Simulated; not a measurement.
# Thickness series of a TaN/AlN/TaC junction

Aim: the conductance of TaN/AlN/TaC junctions as the barrier thickens. The lower electrode is TaN rock salt(111), the upper one TaC rock salt(111); the barrier is AlN wurtzite(0001) (whole bilayers). In the first transport cell, after relaxation, the nearest pair of electrode and barrier is N–Al at 2.54 Å, at a slant, at the lower face and Ta–N at 2.11 Å, along the normal, at the upper one. All share a net of side 3.125 Å, which strains the lower electrode by +0.0 %, the upper one by -1.4 % and the barrier by -0.2 %, against typed lattice constants near PBE's. The first steps treat the bulk electrodes alone.

Main program and level: unnamed code; PBE DFT, plane waves, PAW files, in the first sound run; inputs show where later runs differ.

### Step 1. Starting point

The structure is cubic, space group Fm-3m (No. 225). Conventional cell: a = 4.420 Å, b = 4.420 Å, c = 4.420 Å, α = 90.00°, β = 90.00°, γ = 90.00°. Nearest to Ta lie 6 N at 2.21 Å. Nearest to N lie 6 Ta at 2.21 Å. Farther neighbours and most contacts between anions are not listed.

### Step 2. Layer spacing of the electrode, electrode TaN rock salt(111)

The electrode is held to the junction's net and relaxed along the normal; its spacing is used for the ideal lead layers.

input.yaml

```yaml
crystal:
  lattice:
    - [3.125, 0.0, 0.0]
    - [-1.5625, 2.7063293868, 0.0]
    - [0.0, 0.0, 7.6563709557]
  atoms:
    - { symbol: Ta, position: [0.0, 0.0, 0.0] }
    - { symbol: "N", position: [0.3333333333, 0.6666666667, 0.1666666667] }
    - { symbol: Ta, position: [0.6666666667, 0.3333333333, 0.3333333333] }
    - { symbol: "N", position: [0.0, 0.0, 0.5] }
    - { symbol: Ta, position: [0.3333333333, 0.6666666667, 0.6666666667] }
    - { symbol: "N", position: [0.6666666667, 0.3333333333, 0.8333333333] }
kpoints:
  mp_grid: { grid: [12, 12, 4] }
scf:
  occupations: { method: fermi_dirac, width: 0.1 }
  max_iter: 150
hamiltonian:
  xc: pbe
relax:
  f_tol: 0.01
  max_steps: 40
  cell: { fix: [a, b, angles] }
```

Command:

```console
dft run input.yaml --threads 4 --pin off --max-ram 12288MiB --backend cpu --events-out ev --progress --plain --runs-dir out
```

Numbers of over 12 decimals in the logs are rounded to 6 here.

What it wrote:

```text
Engine: dft, aarch64-unknown-linux-gnu
Pseudopotentials: kind: paw
Pseudopotential: Ta, paw, valence charge 13, recommended cutoff 420 eV (normal), Ta.paw
Pseudopotential: N, paw, valence charge 5, recommended cutoff 420 eV (normal), N.paw
Functional definition: PBE
  parameter kappa = 0.804
  parameter beta = 0.066725
  exchange = pbe_x(kappa = kappa, mu = beta*pi^2/3)
  correlation = pbe_c(beta = beta)
Crystal: 6 atoms, lattice volume = 64.752 Å³
Basis set: ecut = 420 eV, 1249 PW (Γ), exchange–correlation on 48×48×108 points (8 copies of the dense FFT grid, shifted against one another)
Bands: 33, of which v1, the nominal top of the filled ones, is band 27 counted from 1 (26 counted from 0)
Symmetry: 36 space group operations
Space group: R-3m (ITA 166), of the structure as read, at distance tolerance 4.0e-5 Å
k-points: 69 of 576
Non-local potential: Ta, projectors of the file, l = 0: 3, l = 1: 2, l = 2: 2, l = 3: 1
Non-local potential: N, projectors of the file, l = 0: 2, l = 1: 2, l = 2: 1
PAW form: soft (Blöchl's): semilocal exchange-correlation on the pseudo side does not see the compensation charge
PAW one-centre angular grid: Ta, 590 points (default); XC on 64 Gauss nodes
PAW one-centre angular grid: N, 110 points (default); XC on 64 Gauss nodes
Initial density: superposition of atomic densities (neutral atoms: chi_scale 0, normalization atom), corrected by the library's trained network
Initial wavefunctions: pseudopotential atomic-orbital guess
Functional: x = pbe(κ = 0.804, μ = 0.219515), c = pbe(β = 0.066725)
SCF iter   1: F=—  HF=-30953.796627 eV  |F-HF|=—  |Δ(HF+E_count)|=         —  Δρ=1.76e-3  dr2=9.64e-4  ethr=1.77e-3  ⟨swp⟩=5.5  Hψ=20017  notcnv=0  defer=12
automatic band count: the SCF goes on with 39 bands, as 33 were too few: the levels above may hold too much charge
preconditioner: auto → Kerker (q_TF=auto, 2.647 Å⁻¹)  [metal: Δε(μ)=0.038 eV  Ē_g=10.864 eV  σ=0.100 eV  W_gap=0.09  n_scr=24 (ndim 8)  ℏωp=25.3 eV  f_vac=0.000  D(μ)=2.42/eV (n_scr^D=24)]
SCF iter   2: F=—  HF=-30953.796590 eV  |F-HF|=—  |Δ(HF+E_count)|=   3.73e-5  Δρ=9.58e-4  dr2=2.17e-4  ethr=1.79e-6  ⟨swp⟩=2.1  Hψ=5112  notcnv=0  defer=11
SCF iter   3: F=—  HF=-30953.796950 eV  |F-HF|=—  |Δ(HF+E_count)|=   3.61e-4  Δρ=1.79e-4  dr2=1.54e-5  ethr=4.01e-7  ⟨swp⟩=2.0  Hψ=3438  notcnv=0  defer=11
SCF iter   4: F=—  HF=-30953.796990 eV  |F-HF|=—  |Δ(HF+E_count)|=   3.97e-5  Δρ=5.21e-5  dr2=1.12e-6  ethr=2.85e-8  ⟨swp⟩=2.3  Hψ=3474  notcnv=0  defer=11
iter 5 did not close the SCF: its close was put off for the readings that it lacked (scf_convergence_deferred on its scf_iter line)
SCF iter   5: F=-30953.796990 eV  HF=-30953.796990 eV  |F-HF|=8.72e-9  |Δ(HF+E_count)|=   2.25e-7  Δρ=6.37e-6  dr2=1.29e-8  ethr=2.07e-9  ⟨swp⟩=2.9  Hψ=4742  notcnv=0  defer=11
SCF iter   6: F=-30953.796990 eV  HF=-30953.796990 eV  |F-HF|=1.56e-10  |Δ(HF+E_count)|=   1.07e-8  Δρ=1.04e-6  dr2=2.74e-10  ethr=2.39e-11  ⟨swp⟩=2.0  Hψ=7685  notcnv=0
SCF 1 converged in 6 iterations: F = -30953.796990 eV  dr2 = 2.74e-10
  greatest PAW one-centre occupation: 0.999 electrons in one spin orbital (limit 2), on the Ta atom at site 4 (counted from 0), in its partial waves of l = 0
relax step   1: F+E_penalty+E_count = -30953.79699038 eV  Δ(F+E_penalty+E_count) = +0.000e0 eV  max|allowed force component| = 4.042e-27 eV/Å  Δτ_max = 0.0000 Å  P = -0.510 GPa  Ω = 64.752 Å³  fix = [a, b, alpha, beta, gamma]  reactions: a -0.257, b -0.257 GPa  (6 SCF iters, dr2 threshold 1.00e-7 eV, accepted)
Crystal: 6 atoms, lattice volume = 64.537 Å³
Bands: 39, of which v1, the nominal top of the filled ones, is band 27 counted from 1 (26 counted from 0)
Initial density: handed on by an earlier stage of this run
Initial wavefunctions: those handed on with the density
iter 1 solved again at ethr=5.65e-7 eV; its pass at ethr=3.10e-3 eV (dr2=3.05e-4 eV) is discarded
SCF iter   1: F=—  HF=-30953.798107 eV  |F-HF|=—  |Δ(HF+E_count)|=         —  Δρ=7.00e-4  dr2=3.19e-4  ethr=5.65e-7  ⟨swp⟩=2.5  Hψ=11198  notcnv=0
preconditioner: auto → Kerker (q_TF=auto, 2.648 Å⁻¹)  [metal: Δε(μ)=0.031 eV  Ē_g=10.907 eV  σ=0.100 eV  W_gap=0.08  n_scr=24 (ndim 8)  ℏωp=25.3 eV  f_vac=0.000  D(μ)=2.40/eV (n_scr^D=24)]
SCF iter   2: F=—  HF=-30953.798096 eV  |F-HF|=—  |Δ(HF+E_count)|=   1.11e-5  Δρ=3.39e-4  dr2=8.31e-5  ethr=5.65e-7  ⟨swp⟩=1.6  Hψ=2751  notcnv=0
SCF iter   3: F=—  HF=-30953.798069 eV  |F-HF|=—  |Δ(HF+E_count)|=   2.66e-5  Δρ=6.69e-5  dr2=3.70e-6  ethr=1.54e-7  ⟨swp⟩=2.5  Hψ=3419  notcnv=0
iter 4 did not close the SCF: its close was put off for the readings that it lacked (scf_convergence_deferred on its scf_iter line)
SCF iter   4: F=-30953.798068 eV  HF=-30953.798068 eV  |F-HF|=3.60e-8  |Δ(HF+E_count)|=   1.06e-6  Δρ=1.60e-5  dr2=9.89e-8  ethr=6.84e-9  ⟨swp⟩=2.5  Hψ=3903  notcnv=0
iter 5 did not close the SCF: its close was put off for the readings that it lacked (scf_convergence_deferred on its scf_iter line)
SCF iter   5: F=-30953.798068 eV  HF=-30953.798068 eV  |F-HF|=1.27e-10  |Δ(HF+E_count)|=   4.49e-9  Δρ=1.94e-6  dr2=1.57e-9  ethr=1.83e-10  ⟨swp⟩=2.2  Hψ=3626  notcnv=0
SCF iter   6: F=-30953.798068 eV  HF=-30953.798068 eV  |F-HF|=3.27e-11  |Δ(HF+E_count)|=  2.87e-10  Δρ=2.02e-7  dr2=2.11e-11  ethr=2.91e-12  ⟨swp⟩=1.0  Hψ=6745  notcnv=0
SCF 2 converged in 6 iterations: F = -30953.798068 eV  dr2 = 2.11e-11
relax step   2: F+E_penalty+E_count = -30953.79806828 eV  Δ(F+E_penalty+E_count) = -1.078e-3 eV  max|allowed force component| = 3.888e-27 eV/Å  Δτ_max = 0.0000 Å  P = +0.596 GPa  Ω = 64.537 Å³  energy of the carried Pulay correction = +6.702e-4 eV  fix = [a, b, alpha, beta, gamma]  reactions: a +0.687, b +0.687 GPa  (6 SCF iters, dr2 threshold 6.00e-7 eV, accepted)
Crystal: 6 atoms, lattice volume = 64.600 Å³
iter 1 solved again at ethr=4.87e-8 eV; its pass at ethr=3.10e-3 eV (dr2=2.63e-5 eV) is discarded
SCF iter   1: F=—  HF=-30953.797909 eV  |F-HF|=—  |Δ(HF+E_count)|=         —  Δρ=2.04e-4  dr2=2.73e-5  ethr=4.87e-8  ⟨swp⟩=2.5  Hψ=10875  notcnv=0
preconditioner: auto → Kerker (q_TF=auto, 2.648 Å⁻¹)  [metal: Δε(μ)=0.028 eV  Ē_g=10.895 eV  σ=0.100 eV  W_gap=0.07  n_scr=24 (ndim 8)  ℏωp=25.3 eV  f_vac=0.000  D(μ)=2.40/eV (n_scr^D=24)]
SCF iter   2: F=—  HF=-30953.797956 eV  |F-HF|=—  |Δ(HF+E_count)|=   4.72e-5  Δρ=9.88e-5  dr2=7.07e-6  ethr=4.87e-8  ⟨swp⟩=1.6  Hψ=2765  notcnv=0
iter 3 did not close the SCF: its close was put off for the readings that it lacked (scf_convergence_deferred on its scf_iter line)
SCF iter   3: F=-30953.797954 eV  HF=-30953.797954 eV  |F-HF|=1.69e-7  |Δ(HF+E_count)|=   2.26e-6  Δρ=1.96e-5  dr2=3.19e-7  ethr=1.31e-8  ⟨swp⟩=2.4  Hψ=3396  notcnv=0
iter 4 did not close the SCF: its close was put off for the readings that it lacked (scf_convergence_deferred on its scf_iter line)
SCF iter   4: F=-30953.797954 eV  HF=-30953.797954 eV  |F-HF|=3.06e-9  |Δ(HF+E_count)|=   9.27e-8  Δρ=4.66e-6  dr2=8.43e-9  ethr=5.90e-10  ⟨swp⟩=2.4  Hψ=3881  notcnv=0
iter 5 did not close the SCF: its close was put off for the readings that it lacked (scf_convergence_deferred on its scf_iter line)
SCF iter   5: F=-30953.797954 eV  HF=-30953.797954 eV  |F-HF|=1.82e-11  |Δ(HF+E_count)|=  4.95e-10  Δρ=5.62e-7  dr2=1.33e-10  ethr=1.56e-11  ⟨swp⟩=2.2  Hψ=3645  notcnv=0
SCF iter   6: F=-30953.797954 eV  HF=-30953.797954 eV  |F-HF|=7.28e-12  |Δ(HF+E_count)|=  2.55e-11  Δρ=5.78e-8  dr2=1.56e-12  ethr=1.00e-12  ⟨swp⟩=1.0  Hψ=5660  notcnv=0
SCF 3 converged in 6 iterations: F = -30953.797954 eV  dr2 = 1.56e-12
relax step   3: F+E_penalty+E_count = -30953.79795373 eV  Δ(F+E_penalty+E_count) = +1.146e-4 eV  max|allowed force component| = 1.395e-26 eV/Å  Δτ_max = 0.0000 Å  P = +0.273 GPa  Ω = 64.600 Å³  energy of the carried Pulay correction = +4.756e-4 eV  fix = [a, b, alpha, beta, gamma]  reactions: a +0.412, b +0.412 GPa  (6 SCF iters, dr2 threshold 4.32e-7 eV, accepted)
Initial wavefunctions: pseudopotential atomic-orbital guess (no wavefunctions were taken with the density)
iter 1 solved again at ethr=4.61e-8 eV; its pass at ethr=3.10e-3 eV (dr2=2.49e-5 eV) is discarded
SCF iter   1: F=—  HF=-30953.797526 eV  |F-HF|=—  |Δ(HF+E_count)|=         —  Δρ=1.38e-5  dr2=1.59e-8  ethr=4.61e-8  ⟨swp⟩=3.2  Hψ=17503  notcnv=0
preconditioner: auto → Kerker (q_TF=auto, 2.648 Å⁻¹)  [metal: Δε(μ)=0.027 eV  Ē_g=10.896 eV  σ=0.100 eV  W_gap=0.07  n_scr=24 (ndim 8)  ℏωp=25.3 eV  f_vac=0.000  D(μ)=2.40/eV (n_scr^D=24)]
SCF iter   2: F=—  HF=-30953.797576 eV  |F-HF|=—  |Δ(HF+E_count)|=   5.00e-5  Δρ=7.55e-6  dr2=4.06e-9  ethr=2.94e-11  ⟨swp⟩=2.3  Hψ=4690  notcnv=0
SCF iter   3: F=—  HF=-30953.797576 eV  |F-HF|=—  |Δ(HF+E_count)|=   1.36e-8  Δρ=6.52e-7  dr2=1.06e-10  ethr=7.51e-12  ⟨swp⟩=2.0  Hψ=3730  notcnv=0
iter 4 did not close the SCF: its close was put off for the readings that it lacked (scf_convergence_deferred on its scf_iter line)
SCF iter   4: F=-30953.797576 eV  HF=-30953.797576 eV  |F-HF|=1.46e-11  |Δ(HF+E_count)|=  7.28e-11  Δρ=1.48e-7  dr2=2.93e-12  ethr=1.00e-12  ⟨swp⟩=1.0  Hψ=2691  notcnv=0
iter 5 did not close the SCF: its close was put off for the readings that it lacked (scf_convergence_deferred on its scf_iter line)
SCF iter   5: F=-30953.797576 eV  HF=-30953.797576 eV  |F-HF|=1.09e-11  |Δ(HF+E_count)|=  1.82e-11  Δρ=2.35e-8  dr2=2.29e-13  ethr=1.00e-12  ⟨swp⟩=1.0  Hψ=2691  notcnv=0
iter 6 did not close the SCF: its close was put off for the readings that it lacked (scf_convergence_deferred on its scf_iter line)
SCF iter   6: F=-30953.797576 eV  HF=-30953.797576 eV  |F-HF|=7.28e-12  |Δ(HF+E_count)|=  3.64e-12  Δρ=5.87e-9  dr2=1.98e-14  ethr=1.00e-12  ⟨swp⟩=1.0  Hψ=2691  notcnv=0
iter 7 did not close the SCF: its close was put off for the readings that it lacked (scf_convergence_deferred on its scf_iter line)
SCF iter   7: F=-30953.797576 eV  HF=-30953.797576 eV  |F-HF|=7.28e-12  |Δ(HF+E_count)|=    0.00e0  Δρ=2.52e-9  dr2=2.30e-15  ethr=1.00e-12  ⟨swp⟩=1.0  Hψ=2691  notcnv=0
SCF iter   8: F=-30953.797576 eV  HF=-30953.797576 eV  |F-HF|=1.46e-11  |Δ(HF+E_count)|=    0.00e0  Δρ=3.54e-10  dr2=7.09e-17  ethr=1.00e-12  ⟨swp⟩=1.0  Hψ=5660  notcnv=0
SCF 4 converged in 8 iterations: F = -30953.797576 eV  dr2 = 7.09e-17
relax step   4: F+E_penalty+E_count = -30953.79757632 eV  Δ(F+E_penalty+E_count) = +3.774e-4 eV  max|allowed force component| = 3.879e-28 eV/Å  Δτ_max = 0.0000 Å  P = +0.262 GPa  Ω = 64.600 Å³  fix = [a, b, alpha, beta, gamma]  reactions: a +0.406, b +0.406 GPa  stress off target by 2.43e-2 GPa on what of the cell is left free  SCF on the basis re-selected at this cell (its energy is not comparable with the rows above)  (8 SCF iters)
basis re-selected at this cell: Δ(F+E_penalty+E_count) = +3.774e-4 eV, ΔP = -0.011 GPa vs the last step (what re-selecting the basis moved, of the pressure what is left beyond the Pulay correction that the steps carried, after the strain that the cell walked since its last selection, with what the two solves' SCF thresholds leave and, on support functions, any second-order correction that the steps lacked; it is no m [...]
SCF converged after 8 iterations
Free energy (F): -30953.797576 eV
Harris-Foulkes:  -30953.797576 eV  (|F-HF|=1.46e-11)
Internal energy: -30953.717320 eV  (E = F + TS)
E sigma→0 (E₀):  -30953.757448 eV
Entropy (-TS):   -0.080257 eV (-13.376 meV/atom)
Fermi energy:    21.404148 eV
--- Per-component energies (eV) ---
  E_band       = -146.753418
  E_kinetic    = 1501.407392
  E_local      = -1775.215388  (includes V_loc(G=0)·N_el)
  E_nonlocal   = 179.489284
  E_hartree    = 596.340433
  E_xc         = -839.914233
  E_vxc        = -847.326766  (∫ρ·V_xc dr)
  E_paw        = -25572.698512  (= ΣΔE_a)
  E_vpaw       = -397.789273  (= ΣTr[D̂ρ^β])
  E_aug_tail   = 0.000466  (compensation charges beyond the density's cutoff)
  E_ewald      = -5043.126763
  E_smearing   = -0.080257  (= −TS)
  E_closure    = 0.000000  (closes the sum)
  Σ components = -30953.797576   (vs F -30953.797576, Δ=0.00e0)
--- Forces (eV/Å), atoms counted from 1 ---
  atom   1  Ta     0.00000000     0.00000000     0.00000000
  atom   2  N      0.00000000     0.00000000     0.00000000
  atom   3  Ta     0.00000000     0.00000000    -0.00000000
  atom   4  N      0.00000000    -0.00000000     0.00000000
  atom   5  Ta     0.00000000     0.00000000     0.00000000
  atom   6  N     -0.00000000     0.00000000     0.00000000
  max |Σ_I F_I| component: 1.73e-28 eV/Å
--- Stress (GPa, compression-positive) ---
        0.405565      -0.000000       0.000000
       -0.000000       0.405565      -0.000000
        0.000000      -0.000000      -0.024333
  P = ⅓ Tr σ = 0.2623 GPa (2.623 kbar)
--- Relaxed structure (3 steps of the walk, 3 accepted, 1 SCFs on fresh bases) ---
  F+E_penalty+E_count = -30953.79757632 eV   max|allowed force component| = 3.879e-28 eV/Å   (the final SCF, on the basis selected at the relaxed cell)
  cell:  # Å, volume = 64.5995 Å³
    - [3.125000, 0, 0]
    - [-1.562500, 2.706329, 0]
    - [0, 0, 7.638333]
  atoms:
    - { symbol: Ta, position: [0, 0, 0] }
    - { symbol: N, position: [0.333333, 0.666667, 0.166667] }
    - { symbol: Ta, position: [0.666667, 0.333333, 0.333333] }
    - { symbol: N, position: [0, 0, 0.5] }
    - { symbol: Ta, position: [0.333333, 0.666667, 0.666667] }
    - { symbol: N, position: [0.666667, 0.333333, 0.833333] }
```

Run time: 13 s. Hardware: 4 threads of Arm Neoverse V1, shared host; peak memory 0.47 GiB; 36 s of CPU time.

Relaxation path:

```tsv
step	energy less that of the first step (eV)	largest force component (eV/Å)	pressure (GPa)	volume (Å³)
1	0.0000	0.0000	-0.51	64.75
2	-0.0011	0.0000	0.60	64.54
3	-0.0010	0.0000	0.27	64.60
4*	-0.0006	0.0000	0.26	64.60
```

Relaxation steps marked * repeat the geometry before them on a plane-wave basis chosen anew for their cell, so energy and pressure can jump there.

The run keeps the 36 symmetry operations that it works with, so distortions that break them were not tested.

```tsv
cell as run	before	after	change
a (Å)	3.125	3.125	-0.0 %
b (Å)	3.125	3.125	-0.0 %
c (Å)	7.656	7.638	-0.2 %
volume (Å³/atom)	10.79	10.77	-0.2 %
```

The relaxed structure:

```xyz
6
Lattice="3.1250 0.0000 0.0000 -1.5625 2.7063 0.0000 0.0000 0.0000 7.6383" Properties=species:S:1:pos:R:3 pbc="T T T"
Ta    0.0000    0.0000    0.0000
N     0.0000    1.8042    1.2731
Ta    1.5625    0.9021    2.5461
N     0.0000    0.0000    3.8192
Ta    0.0000    1.8042    5.0922
N     1.5625    0.9021    6.3653
```

This step gave:

| Item | Value |
| --- | --- |
| free energy | -30953.7976 eV |
| Fermi energy | 21.40 eV |
| pressure | 0.2623 GPa |

The cell shrank by 0.2 % in volume.

(Continued in part 2 of 6.)

[Logs are printed without paths, hosts, clocks, repeated set-up lines and the standing remarks that a program may print on its own settings, such as how far it seeks lower states.]

[Hosts, paths, dates, database ids (printed as entryN), source tags and the programs' standing remarks are cut or masked in the printed files.]
